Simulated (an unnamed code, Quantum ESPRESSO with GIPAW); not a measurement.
# Si4B2Ca5O16: predicting 17O and 11B parameters site by site

The model is a borosilicate glass of 27 atoms, Si4B2Ca5O16, relaxed by DFT.

```
Si B Ca O
1.0
     7.12663   -0.39200   -0.17051
    -0.39200    7.50663    0.27622
    -0.17051    0.27622    7.02454
Si B Ca O
4 2 5 16
Direct
  0.04625 0.00966 0.94451
  0.18773 0.68214 0.17070
  0.93266 0.30135 0.19191
  0.32091 0.20969 0.70099
  0.74383 0.72139 0.56416
  0.62552 0.20867 0.96531
  0.02630 0.96354 0.44165
  0.86819 0.35130 0.67144
  0.26741 0.66041 0.70216
  0.53091 0.99070 0.38011
  0.66388 0.77937 0.98976
  0.06403 0.48697 0.21907
  0.77371 0.34267 0.01556
  0.25081 0.77703 0.36797
  0.31855 0.14874 0.48814
  0.83981 0.21679 0.38801
  0.05884 0.14553 0.12198
  0.35348 0.67001 0.02719
  0.18818 0.36552 0.72801
  0.02183 0.80630 0.05702
  0.91043 0.66101 0.64541
  0.74485 0.79228 0.37461
  0.54169 0.26253 0.78688
  0.58261 0.05707 0.07005
  0.87400 0.03973 0.79488
  0.58577 0.72919 0.67056
  0.24282 0.02096 0.83095
```

Atoms are numbered through the whole cell, in this order.

```tsv
atom	surroundings	further	mean bond (Å)	bridge angle (°)
B5	B[3]	-	1.396	-
B6	B[3]	next 2 Si	1.389	125
O12	bridging Si-O-Si	-	1.633	161
O13	bridging B-O-Si	near 1 Ca	1.552	121
O14	non-bridging Si-O	near 3 Ca	1.630	-
O15	non-bridging Si-O	near 2 Ca	1.598	-
O16	non-bridging Si-O	near 3 Ca	1.616	-
O17	bridging Si-O-Si	near 1 Ca	1.668	137
O18	non-bridging Si-O	near 2 Ca	1.608	-
O19	non-bridging Si-O	near 2 Ca	1.612	-
O20	bridging Si-O-Si	near 1 Ca	1.689	130
O21	non-bridging B-O	near 3 Ca	1.398	-
O22	non-bridging B-O	near 3 Ca	1.397	-
O23	bridging B-O-Si	near 1 Ca	1.545	129
O24	non-bridging B-O	near 2 Ca	1.325	-
O25	non-bridging Si-O	near 3 Ca	1.601	-
O26	non-bridging B-O	near 3 Ca	1.394	-
O27	bridging Si-O-Si	near 1 Ca	1.663	121
```

**Question.** What NMR parameters does DFT with PBE give for these sites (GIPAW shieldings, PAW field gradients)?

To turn shieldings into shifts, lines fitted to measured solids are used. 11B: δ = (94.1 − σ) / 0.982, zero at BF3·OEt2, fitted to 4 measured sites in BN, Ca(BH4)2, CaB2Si2O8 and Na2Al2B2O7, with a scatter of 0.19 ppm (standard error over the points kept). Those crystals were relaxed in atoms and cell by the unnamed code on the PAW set used for this model (soft_1). The σ that goes into the line is σ_iso plus the shape term of a spherical sample, 7.4 ppm here. No line is used for 43Ca: fewer than four measured compounds were at hand. NaBH4 (an ordered model of a disordered phase, 8 ppm off the line) was left out of the boron fit.

σ_iso holds no macroscopic shape term. C_Q is for 17O and 11B.

```tsv
atom	σ_iso (ppm)	span (ppm)	δ_iso (ppm)	C_Q (MHz)	η_Q
B5	65.2	7.4	21.9	2.50	0.03
B6	71.0	52.7	15.9	2.42	0.52
O12	207.9	98.4	-	-6.51	0.07
O13	158.7	72.9	-	-4.79	0.05
O14	114.9	39.4	-	-3.47	0.13
O15	104.2	102.5	-	-2.56	0.47
O16	127.6	76.9	-	-3.10	0.18
O17	180.0	49.8	-	-5.51	0.27
O18	116.3	104.5	-	-3.44	0.39
O19	93.8	102.3	-	-3.18	0.45
O20	169.1	45.4	-	-5.10	0.54
O21	63.2	205.2	-	4.41	0.65
O22	37.7	213.2	-	4.46	0.63
O23	164.2	100.2	-	-5.41	0.65
O24	70.9	202.7	-	4.34	0.59
O25	132.2	32.0	-	-2.62	0.35
O26	62.3	148.8	-	-3.40	0.97
O27	168.1	55.2	-	-4.10	0.84
```

Non-bridging oxygens have smaller couplings than bridging ones (mean P_Q 3.7 against 5.4 MHz), as their bonds to the modifiers are more ionic. A cell this small, quenched at 20 K/ps, samples local units but gives no reliable shares of them. Strain and the lack of motion tend to raise the couplings of tetrahedral and modifier sites above measured ones. In tests on four oxide crystals this set-up gave field gradients 4 to 9 % above those of a second PAW code at oxygen, and 6 % below at Al in corundum. Semilocal functionals place the empty d states of Ca too low, which deshields neighbouring O and F too much. The k mesh (2×2×2, shifted) is coarse and was not converged for this cell.

Measured cost of this study's runs, whether or not they are used above (PBE, Ca5Si4B2O16, 27 atoms, k-mesh 2×2×2), on shared hosts:

| program | run | cutoff | hardware | wall time |
| --- | --- | --- | --- | --- |
| unnamed code | SCF and fields at the nuclei | 420 eV | 4 threads of Arm Neoverse V1 | 11 s |

Each time is that of one step. Some steps read the files of earlier runs, which need not all be listed here.

[Logs are printed without paths, hosts, clocks, repeated set-up lines and the standing remarks that a program may print on its own settings, such as how far it seeks lower states.]

[Hosts, paths, dates, database ids (printed as entryN), source tags and the programs' standing remarks are cut or masked in the printed files.]

[Where a shifted k mesh is named, it is that of the shielding runs; field gradients and relaxations by the unnamed code can have run on the unshifted mesh.]

[This study's Quantum ESPRESSO runs used a patched development version (8.0dev).]
